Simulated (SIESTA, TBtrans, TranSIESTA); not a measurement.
# Green-function transport: Pb chain with one bond drawn out by 0.3 Å, first of a series, part 3 of 5

How does the conductance change along a series of junctions, the first being Pb chain with one bond drawn out by 0.3 Å? The current runs along the third cell vector; the first and last atoms are layers of the leads.

SIESTA 5.4.2, TranSIESTA 5.4.2 and TBtrans 5.4.2; PBE, numerical atomic orbitals (DZP), PseudoDojo norm-conserving files converted to PSML; Green functions with half-infinite leads (the session's first sound run).

So far, transmission at the Fermi level: step 4 (T(E) at 0 V, case stretch 0.3 Å) 2.86. Also open channels of the lead: step 4 3.00.

## Step 6: Transmission and current under bias, case stretch 0.3 Å

This step: PBE, numerical atomic orbitals (DZP), PseudoDojo norm-conserving files converted to PSML; open system by non-equilibrium Green functions (TBtrans 5.4.2).

The transmission is formed anew from the Hamiltonian under bias, and the current is its integral weighted by the difference of the leads' Fermi functions.

Input file TBT.fdf:

```
TS.Voltage 0.5 eV
%block TBT.k
  1 0 0 0.0
  0 1 0 0.0
  0 0 1 0.0
%endblock TBT.k
%block TBT.Contour.line
  from -2.0125 eV to 2.0125 eV
  delta 0.025 eV
  method mid-rule
%endblock TBT.Contour.line
TBT.T.Bulk true
TBT.DOS.Gf true
TBT.T.Eig 3
TBT.Elecs.Eta 0.0001 eV
TBT.DOS.A true
TBT.Current.Orb true
%include DEV.fdf
```

On the command line:

```sh
$ OMP_NUM_THREADS=1 mpirun -n 4 tbtrans TBT.fdf > s0.tbt0.5.out
```

What it wrote:

```text
[set-up: chosen lines alone; mixer, timer, moment and ruler lines and repeats of a warning are left out throughout]
                           *  WELCOME TO TBtrans  *
reinit: Reading from file TBT.fdf
reinit: System Label: DEV
tbt: Number of transport k-points = 1
tbt: Electronic temperature (reference)             =  300.0000 K
tbt: Voltage                                        =    0.5000 Volts
tbt:           >> Electrodes <<
tbt: >> Left
tbt:   Chemical shift                               =    0.250000 eV
tbt:   Electronic temperature                       =  300.000000 K
tbt:   Electrode self-energy imaginary Eta          =  0.1000E-03 eV
tbt: >> Right
tbt:   Chemical shift                               =   -0.250000 eV
tbt:   Electronic temperature                       =  300.000000 K
tbt:   Electrode self-energy imaginary Eta          =  0.1000E-03 eV
ts:              >> TBtrans contour <<
 Left principal cell is perfect!
 Right principal cell is perfect!
Region (4): [A]-device
  [ 4 -- 7 ]
  [ 1 -- 3 ]
  [ 4 -- 5 ]
  [ 8 -- 10 ]
  [ 6 -- 7 ]
Region (3): [TRI] device region
tbt: [memory] sum of electrode and sparse: 739.125 kB
tbt: Estimated file size of DEV.TBT.nc: 2.966 MB
[...]
Currents (ensure entire Fermi function window):
Left -> Right, V [V] / I [A]: 0.500000     V / 0.539827E-04 A
Left -> Right, V [V] / P [W]: 0.500000     V / -.135335E-04 W
```

Wall time 1.4 s (4 MPI ranks of Arm Neoverse V2, shared host); peak memory 0.19 GiB.

Numbers from this step:

| Quantity | Value |
| --- | --- |
| transmission at the Fermi level | 2.796 |
| current | 1.08e-4 A, both spins |

One spin; bias 0.5 V. The transmission by energy, zero at the mean Fermi level:

```tsv
energy (eV)	transmission
-2.000	0.952
-1.800	0.968
-1.600	0.971
-1.400	0.972
-1.200	0.973
-1.000	0.973
-0.800	0.974
-0.600	0.975
-0.400	2.75
-0.200	2.80
-0.100	2.80
0.000	2.80
0.200	2.76
0.400	2.74
0.600	2.73
0.800	2.73
1.000	2.73
1.200	2.72
1.400	2.71
1.600	2.70
1.800	2.68
2.000	2.67
```

The current is 108 μA for both spins, so I/V is 2.79 G0. TBtrans prints one spin, half of that. By hand: Landauer's sum over the window from -0.25 to 0.25 eV: T at five even points is 2.79, 2.80, 2.80, 2.78, 2.75, Simpson's rule gives a mean of 2.79, and I ≈ 77.48 µS × 2.79 × 0.5 V = 108 μA, with sharp Fermi edges.

## Step 7: Self-consistent junction, 0 V, case stretch 0.7 Å

This step: PBE, numerical atomic orbitals (DZP), PseudoDojo norm-conserving files converted to PSML; open system by non-equilibrium Green functions (TranSIESTA 5.4.2).

Changed here: stretch 0.7 Å.

Input file DEV.fdf:

```
SystemLabel DEV
NumberOfAtoms 10
NumberOfSpecies 1
%block ChemicalSpeciesLabel
  1 82 Pb
%endblock ChemicalSpeciesLabel
LatticeConstant 1.0 Ang
%block LatticeVectors
  9.000000 0.000000 0.000000
  0.000000 9.000000 0.000000
  0.000000 0.000000 29.700000
%endblock LatticeVectors
AtomicCoordinatesFormat Ang
%block AtomicCoordinatesAndAtomicSpecies
  4.500000 4.500000 1.450000 1
  4.500000 4.500000 4.350000 1
  4.500000 4.500000 7.250000 1
  4.500000 4.500000 10.150000 1
  4.500000 4.500000 13.050000 1
  4.500000 4.500000 16.650000 1
  4.500000 4.500000 19.550000 1
  4.500000 4.500000 22.450000 1
  4.500000 4.500000 25.350000 1
  4.500000 4.500000 28.250000 1
%endblock AtomicCoordinatesAndAtomicSpecies
XC.Functional GGA
XC.Authors PBE
PAO.BasisSize DZP
PAO.EnergyShift 0.01 Ry
PAO.SplitNorm 0.15
Mesh.Cutoff 250 Ry
ElectronicTemperature 300 K
Spin non-polarized
MaxSCFIterations 200
SCF.MustConverge true
SCF.DM.Tolerance 0.002
SCF.H.Tolerance 0.03 eV
TS.SCF.DM.Tolerance 0.0001
TS.SCF.H.Tolerance 2.205e-04 Ry
SCF.Mixer.Method Pulay
SCF.Mixer.Weight 0.1
SCF.Mixer.History 10
WriteMullikenPop 1
%block kgrid.MonkhorstPack
  1 0 0 0.0
  0 1 0 0.0
  0 0 6 0.0
%endblock kgrid.MonkhorstPack
%block TS.Elecs
  Left
  Right
%endblock TS.Elecs
%block TS.Elec.Left
  HS ELEC.TSHS
  DM-init bulk
  chemical-potential Left
  semi-inf-direction -A3
  electrode-position 1
  bulk true
  Eta 0.0001 eV
  Out-of-core true
  tbt.Out-of-core false
%endblock TS.Elec.Left
%block TS.Elec.Right
  HS ELEC.TSHS
  DM-init bulk
  chemical-potential Right
  semi-inf-direction +A3
  electrode-position end -1
  bulk true
  Eta 0.0001 eV
  Out-of-core true
  tbt.Out-of-core false
%endblock TS.Elec.Right
%block TS.ChemPots
  Left
  Right
%endblock TS.ChemPots
%block TS.ChemPot.Left
  mu V/2
  contour.eq
    begin
      C-Left
      T-Left
    end
%endblock TS.ChemPot.Left
%block TS.Contour.C-Left
  part circle
  from -40.0 eV + V/2 to -10 kT + V/2
  points 25
  method g-legendre
%endblock TS.Contour.C-Left
%block TS.Contour.T-Left
  part tail
  from prev to inf
  points 10
  method g-fermi
%endblock TS.Contour.T-Left
%block TS.ChemPot.Right
  mu -V/2
  contour.eq
    begin
      C-Right
      T-Right
    end
%endblock TS.ChemPot.Right
%block TS.Contour.C-Right
  part circle
  from -40.0 eV - V/2 to -10 kT - V/2
  points 25
  method g-legendre
%endblock TS.Contour.C-Right
%block TS.Contour.T-Right
  part tail
  from prev to inf
  points 10
  method g-fermi
%endblock TS.Contour.T-Right
TS.Elecs.Neglect.Principal true
TS.Contours.Eq.Pole 2.5 eV
%block TS.Contours.nEq
  neq
%endblock TS.Contours.nEq
%block TS.Contour.nEq.neq
  part line
  from -|V|/2 - 5 kT to |V|/2 + 5 kT
  delta 0.02 eV
  method mid-rule
%endblock TS.Contour.nEq.neq
SaveElectrostaticPotential true
DM.UseSaveDM true
SolutionMethod transiesta
TS.Voltage 0 eV
TS.SCF.dQ.Converge false
TS.Contours.nEq.Eta 0.005 eV
```

On the command line:

```sh
$ OMP_NUM_THREADS=1 mpirun -n 4 siesta DEV.fdf > s1.scf0.out
```

What it wrote:

```text
[...]
initatomlists: Number of atoms, orbitals, and projectors:     10   180   180
siesta: k-grid: Number of k-points = 4
ts: Voltage                                         =    0.0000 Volts
Attempting to read DM, EDM from TSDE file... Failed...
Attempting to read DM from file... Failed...
InitMesh: MESH = 90 x 90 x 288 = 2332800
[...]
iscf     Eharris(eV)        E_KS(eV)     FreeEng(eV)     dDmax    Ef(eV) dHmax(eV)
[...]
ts-scf:    8   -22411.446080   -22411.438074   -22411.438074  0.000253 -3.848065  0.005135
[...]
ts-q:    55.063    41.093     0.920    41.093     0.920 -0.475E-02
ts-scf:   11   -22411.442241   -22411.440279   -22411.440279  0.000045 -3.848065  0.002883
[...]
SCF Convergence by DM+H criterion
max |DM_out - DM_in|         :     0.0000445088
max |H_out - H_in|      (eV) :     0.0028825996
     Q(TS) - Q(dev)          :    -0.0047516903
SCF cycle converged after 11 iterations
Total charge                  [Q]  :    139.99525
Excess charge                [dQ]  : -4.75169E-03
siesta:         Total =  -19126.966215
siesta:         Fermi =      -3.848065
dhscf: Vacuum level (max, mean) =    0.015874   -0.031320 eV
Job completed
```

Run time: 16 s. Hardware: 4 MPI ranks; peak memory 0.99 GiB.

This step gave:

```
excess charge of the open region : -0.00475 e
```

The open region is not held to a fixed charge; it ends 0.0047 electron under neutrality, which is small.

## Step 8: Transmission at zero bias, case stretch 0.7 Å

This step: PBE, numerical atomic orbitals (DZP), PseudoDojo norm-conserving files converted to PSML; open system by non-equilibrium Green functions (TBtrans 5.4.2).

TBT.fdf, as its differences from that of step 6:

```diff
@@ -1,2 +1,2 @@
-TS.Voltage 0.5 eV
+TS.Voltage 0 eV
 %block TBT.k
```

On the command line:

```sh
$ OMP_NUM_THREADS=1 mpirun -n 4 tbtrans TBT.fdf > s1.tbt0.out
```

What it wrote:

```text
[set-up: chosen lines alone; mixer, timer, moment and ruler lines and repeats of a warning are left out throughout]
                           *  WELCOME TO TBtrans  *
reinit: Reading from file TBT.fdf
reinit: System Label: DEV
tbt: Number of transport k-points = 1
tbt: Electronic temperature (reference)             =  300.0000 K
tbt: No applied bias
tbt:           >> Electrodes <<
tbt: >> Left
tbt:   Chemical shift                               =    0.000000 eV
tbt:   Electronic temperature                       =  300.000000 K
[...]
tbt:   Chemical shift                               =    0.000000 eV
tbt:   Electronic temperature                       =  300.000000 K
tbt:   Electrode self-energy imaginary Eta          =  0.1000E-03 eV
ts:              >> TBtrans contour <<
 Left principal cell is perfect!
 Right principal cell is perfect!
Region (4): [A]-device
  [ 4 -- 7 ]
  [ 1 -- 3 ]
  [ 4 -- 5 ]
  [ 8 -- 10 ]
  [ 6 -- 7 ]
Region (3): [TRI] device region
tbt: [memory] sum of electrode and sparse: 717.188 kB
tbt: Estimated file size of DEV.TBT.nc: 2.699 MB
[...]
Currents (ensure entire Fermi function window):
Left -> Right, V [V] / I [A]:  0.00000     V /  0.00000     A
Left -> Right, V [V] / P [W]:  0.00000     V /  0.00000     W
```

It took 1.4 s on 4 MPI ranks; peak memory 0.19 GiB.

The conductance is 2.26 G0, 21 % under that of the case stretch 0.3 Å. The largest eigenchannels at the Fermi level pass 0.86, 0.70 and 0.70.

## Step 9: The open system under bias, case stretch 0.7 Å, bias 0.5 V

This step: PBE, numerical atomic orbitals (DZP), PseudoDojo norm-conserving files converted to PSML; open system by non-equilibrium Green functions (TranSIESTA 5.4.2).

At this level the bias starts from its own zero-bias density: 0.5 V.

DEV.fdf, as its differences from that of step 7:

```diff
@@ -33,3 +33,3 @@
 Spin non-polarized
-MaxSCFIterations 200
+MaxSCFIterations 120
 SCF.MustConverge true
@@ -38,6 +38,6 @@
 TS.SCF.DM.Tolerance 0.0001
-TS.SCF.H.Tolerance 2.205e-04 Ry
+TS.SCF.H.Tolerance 3.675e-04 Ry
 SCF.Mixer.Method Pulay
 SCF.Mixer.Weight 0.1
-SCF.Mixer.History 10
+SCF.Mixer.History 4
 WriteMullikenPop 1
@@ -132,3 +132,3 @@
 SolutionMethod transiesta
-TS.Voltage 0 eV
+TS.Voltage 0.5 eV
 TS.SCF.dQ.Converge false
```

On the command line:

```sh
$ OMP_NUM_THREADS=1 mpirun -n 4 siesta DEV.fdf > s1.scf0.5.out
```

What it wrote:

```text
[...]
initatomlists: Number of atoms, orbitals, and projectors:     10   180   180
siesta: k-grid: Number of k-points = 4
ts: Voltage                                         =    0.5000 Volts
Attempting to read DM, EDM from TSDE file... Succeeded...
InitMesh: MESH = 90 x 90 x 288 = 2332800
[...]
iscf     Eharris(eV)        E_KS(eV)     FreeEng(eV)     dDmax    Ef(eV) dHmax(eV)
[...]
ts-scf:   11   -22411.301083   -22411.304295   -22411.304295  0.000889 -3.848065  0.016422
ts-q:    55.082    41.093     0.879    41.093     0.934 -0.124E-01
[...]
ts-q:    55.082    41.093     0.879    41.093     0.934 -0.122E-01
ts-scf:   14   -22411.298499   -22411.298154   -22411.298154  0.000092 -3.848065  0.001202
[...]
SCF Convergence by DM+H criterion
max |DM_out - DM_in|         :     0.0000920248
max |H_out - H_in|      (eV) :     0.0012017998
     Q(TS) - Q(dev)          :    -0.0121945563
SCF cycle converged after 14 iterations
Total charge                  [Q]  :    139.98781
Excess charge                [dQ]  : -1.21946E-02
siesta:         Total =  -19126.824090
siesta:         Fermi =      -3.848065
dhscf: Vacuum level (max, mean) =    0.251953   -0.043756 eV
Job completed
```

Wall time 11 s (4 MPI ranks); peak memory 1 GiB.

The open region is not held to a fixed charge; it ends 0.012 electron under neutrality, which is small. Over a third of the bias falls in the electrode layers or within 2 Å of them; a longer scattering region was not tried.

## Step 10: Transmission and current under bias, case stretch 0.7 Å, bias 0.5 V

This step: PBE, numerical atomic orbitals (DZP), PseudoDojo norm-conserving files converted to PSML; open system by non-equilibrium Green functions (TBtrans 5.4.2).

TBT.fdf, as its differences from that of step 8:

```diff
@@ -1,2 +1,2 @@
-TS.Voltage 0 eV
+TS.Voltage 0.5 eV
 %block TBT.k
```

On the command line:

```sh
$ OMP_NUM_THREADS=1 mpirun -n 4 tbtrans TBT.fdf > s1.tbt0.5.out
```

What it wrote:

```text
[set-up: chosen lines alone; mixer, timer, moment and ruler lines and repeats of a warning are left out throughout]
                           *  WELCOME TO TBtrans  *
reinit: Reading from file TBT.fdf
reinit: System Label: DEV
tbt: Number of transport k-points = 1
tbt: Electronic temperature (reference)             =  300.0000 K
tbt: Voltage                                        =    0.5000 Volts
tbt:           >> Electrodes <<
tbt: >> Left
tbt:   Chemical shift                               =    0.250000 eV
tbt:   Electronic temperature                       =  300.000000 K
[...]
tbt:   Chemical shift                               =   -0.250000 eV
tbt:   Electronic temperature                       =  300.000000 K
tbt:   Electrode self-energy imaginary Eta          =  0.1000E-03 eV
ts:              >> TBtrans contour <<
 Left principal cell is perfect!
 Right principal cell is perfect!
Region (4): [A]-device
  [ 4 -- 7 ]
  [ 1 -- 3 ]
  [ 4 -- 5 ]
  [ 8 -- 10 ]
  [ 6 -- 7 ]
Region (3): [TRI] device region
tbt: [memory] sum of electrode and sparse: 717.188 kB
tbt: Estimated file size of DEV.TBT.nc: 2.699 MB
[...]
Currents (ensure entire Fermi function window):
Left -> Right, V [V] / I [A]: 0.500000     V / 0.419348E-04 A
Left -> Right, V [V] / P [W]: 0.500000     V / -.106877E-04 W
```

Run time: 1.4 s. Hardware: 4 MPI ranks; peak memory 0.19 GiB.

The current is 83.9 μA for both spins, so I/V is 2.16 G0. TBtrans prints one spin, half of that. By hand: Landauer's sum over the window from -0.25 to 0.25 eV: T at five even points is 2.27, 2.23, 2.17, 2.11, 2.05, Simpson's rule gives a mean of 2.17, and I ≈ 77.48 µS × 2.17 × 0.5 V = 83.9 μA, with sharp Fermi edges.

## Step 11: T(E) at 0 V, case stretch 1.2 Å

Changed here: stretch 1.2 Å. The self-consistent run for this step, of the same form as before, is left out; it ended after 28 cycles with 0.0097 electron out of balance.

TBT.fdf, as its differences from that of step 10:

```diff
@@ -1,2 +1,2 @@
-TS.Voltage 0.5 eV
+TS.Voltage 0 eV
 %block TBT.k
```

On the command line:

```sh
$ OMP_NUM_THREADS=1 mpirun -n 4 tbtrans TBT.fdf > s2.tbt0.out
```

What it wrote:

```text
[set-up: chosen lines alone; mixer, timer, moment and ruler lines and repeats of a warning are left out throughout]
                           *  WELCOME TO TBtrans  *
reinit: Reading from file TBT.fdf
reinit: System Label: DEV
tbt: Number of transport k-points = 1
tbt: Electronic temperature (reference)             =  300.0000 K
tbt: No applied bias
tbt:           >> Electrodes <<
tbt: >> Left
tbt:   Chemical shift                               =    0.000000 eV
tbt:   Electronic temperature                       =  300.000000 K
[...]
tbt:   Chemical shift                               =    0.000000 eV
tbt:   Electronic temperature                       =  300.000000 K
tbt:   Electrode self-energy imaginary Eta          =  0.1000E-03 eV
ts:              >> TBtrans contour <<
 Left principal cell is perfect!
 Right principal cell is perfect!
Region (4): [A]-device
  [ 4 -- 7 ]
  [ 1 -- 3 ]
  [ 4 -- 5 ]
  [ 8 -- 10 ]
  [ 6 -- 7 ]
Region (3): [TRI] device region
tbt: [memory] sum of electrode and sparse: 713.633 kB
tbt: Estimated file size of DEV.TBT.nc: 2.655 MB
[...]
Currents (ensure entire Fermi function window):
Left -> Right, V [V] / I [A]:  0.00000     V /  0.00000     A
Left -> Right, V [V] / P [W]:  0.00000     V /  0.00000     W
```

Elapsed: 1.4 s, on 4 MPI ranks; peak memory 0.19 GiB.

The conductance is 1.24 G0, 0.43 times that of the case stretch 0.3 Å. The largest eigenchannels at the Fermi level pass 0.58, 0.33 and 0.33.

## Step 12: The open system under bias, case stretch 1.2 Å, bias 0.5 V

This step: PBE, numerical atomic orbitals (DZP), PseudoDojo norm-conserving files converted to PSML; open system by non-equilibrium Green functions (TranSIESTA 5.4.2).

At this level the bias starts from its own zero-bias density: 0.5 V.

DEV.fdf, as its differences from that of step 9:

```diff
@@ -10,3 +10,3 @@
   0.000000 9.000000 0.000000
-  0.000000 0.000000 29.700000
+  0.000000 0.000000 30.200000
 %endblock LatticeVectors
@@ -19,7 +19,7 @@
   4.500000 4.500000 13.050000 1
-  4.500000 4.500000 16.650000 1
-  4.500000 4.500000 19.550000 1
-  4.500000 4.500000 22.450000 1
-  4.500000 4.500000 25.350000 1
-  4.500000 4.500000 28.250000 1
+  4.500000 4.500000 17.150000 1
+  4.500000 4.500000 20.050000 1
+  4.500000 4.500000 22.950000 1
+  4.500000 4.500000 25.850000 1
+  4.500000 4.500000 28.750000 1
 %endblock AtomicCoordinatesAndAtomicSpecies
@@ -46,3 +46,3 @@
   0 1 0 0.0
-  0 0 6 0.0
+  0 0 5 0.0
 %endblock kgrid.MonkhorstPack
```

On the command line:

```sh
$ OMP_NUM_THREADS=1 mpirun -n 4 siesta DEV.fdf > s2.scf0.5.out
```

What it wrote:

```text
[...]
initatomlists: Number of atoms, orbitals, and projectors:     10   180   180
siesta: k-grid: Number of k-points = 3
ts: Voltage                                         =    0.5000 Volts
Attempting to read DM, EDM from TSDE file... Succeeded...
InitMesh: MESH = 90 x 90 x 288 = 2332800
[...]
iscf     Eharris(eV)        E_KS(eV)     FreeEng(eV)     dDmax    Ef(eV) dHmax(eV)
[...]
ts-scf:   11   -22410.987796   -22410.989414   -22410.989414  0.000099 -3.855855  0.022132
ts-q:    55.045    41.093     0.910    41.093     0.939 -0.127E-01
[...]
ts-q:    55.045    41.093     0.910    41.093     0.939 -0.132E-01
ts-scf:   14   -22410.982517   -22410.982483   -22410.982483  0.000099 -3.855855  0.003188
[...]
SCF Convergence by DM+H criterion
max |DM_out - DM_in|         :     0.0000987275
max |H_out - H_in|      (eV) :     0.0031880490
     Q(TS) - Q(dev)          :    -0.0132231085
SCF cycle converged after 14 iterations
Total charge                  [Q]  :    139.98678
Excess charge                [dQ]  : -1.32231E-02
siesta:         Total =  -19126.508419
siesta:         Fermi =      -3.855855
dhscf: Vacuum level (max, mean) =    0.252011   -0.059997 eV
Job completed
```

It took 11 s on 4 MPI ranks; peak memory 0.99 GiB.

The open region is not held to a fixed charge; it ends 0.013 electron under neutrality, which is small.

## Step 13: Transmission and current under bias, case stretch 1.2 Å, bias 0.5 V

This step: PBE, numerical atomic orbitals (DZP), PseudoDojo norm-conserving files converted to PSML; open system by non-equilibrium Green functions (TBtrans 5.4.2).

TBT.fdf, as its differences from that of step 11:

```diff
@@ -1,2 +1,2 @@
-TS.Voltage 0 eV
+TS.Voltage 0.5 eV
 %block TBT.k
```

On the command line:

```sh
$ OMP_NUM_THREADS=1 mpirun -n 4 tbtrans TBT.fdf > s2.tbt0.5.out
```

What it wrote:

```text
[set-up: chosen lines alone; mixer, timer, moment and ruler lines and repeats of a warning are left out throughout]
                           *  WELCOME TO TBtrans  *
reinit: Reading from file TBT.fdf
reinit: System Label: DEV
tbt: Number of transport k-points = 1
tbt: Electronic temperature (reference)             =  300.0000 K
tbt: Voltage                                        =    0.5000 Volts
tbt:           >> Electrodes <<
tbt: >> Left
tbt:   Chemical shift                               =    0.250000 eV
tbt:   Electronic temperature                       =  300.000000 K
[...]
tbt:   Chemical shift                               =   -0.250000 eV
tbt:   Electronic temperature                       =  300.000000 K
tbt:   Electrode self-energy imaginary Eta          =  0.1000E-03 eV
ts:              >> TBtrans contour <<
 Left principal cell is perfect!
 Right principal cell is perfect!
Region (4): [A]-device
  [ 4 -- 7 ]
  [ 1 -- 3 ]
  [ 4 -- 5 ]
  [ 8 -- 10 ]
  [ 6 -- 7 ]
Region (3): [TRI] device region
tbt: [memory] sum of electrode and sparse: 713.633 kB
tbt: Estimated file size of DEV.TBT.nc: 2.655 MB
[...]
Currents (ensure entire Fermi function window):
Left -> Right, V [V] / I [A]: 0.500000     V / 0.221293E-04 A
Left -> Right, V [V] / P [W]: 0.500000     V / -.549808E-05 W
```

It took 1.4 s on 4 MPI ranks; peak memory 0.2 GiB.

The current is 44.3 μA for both spins, so I/V is 1.14 G0. TBtrans prints one spin, half of that. By hand: Landauer's sum over the window from -0.25 to 0.25 eV: T at five even points is 1.05, 1.16, 1.18, 1.15, 1.11, Simpson's rule gives a mean of 1.15, and I ≈ 77.48 µS × 1.15 × 0.5 V = 44.4 μA, with sharp Fermi edges.

(Part 3 of 5 ends here.)

[Logs are printed without paths, hosts, clocks, repeated set-up lines and the standing remarks that a program may print on its own settings, such as how far it seeks lower states.]

[Hosts, paths, dates, database ids (printed as entryN), source tags and the programs' standing remarks are cut or masked in the printed files.]

[The hand estimate by Mott's formula is printed only where it lies within 25 % of the full integral.]
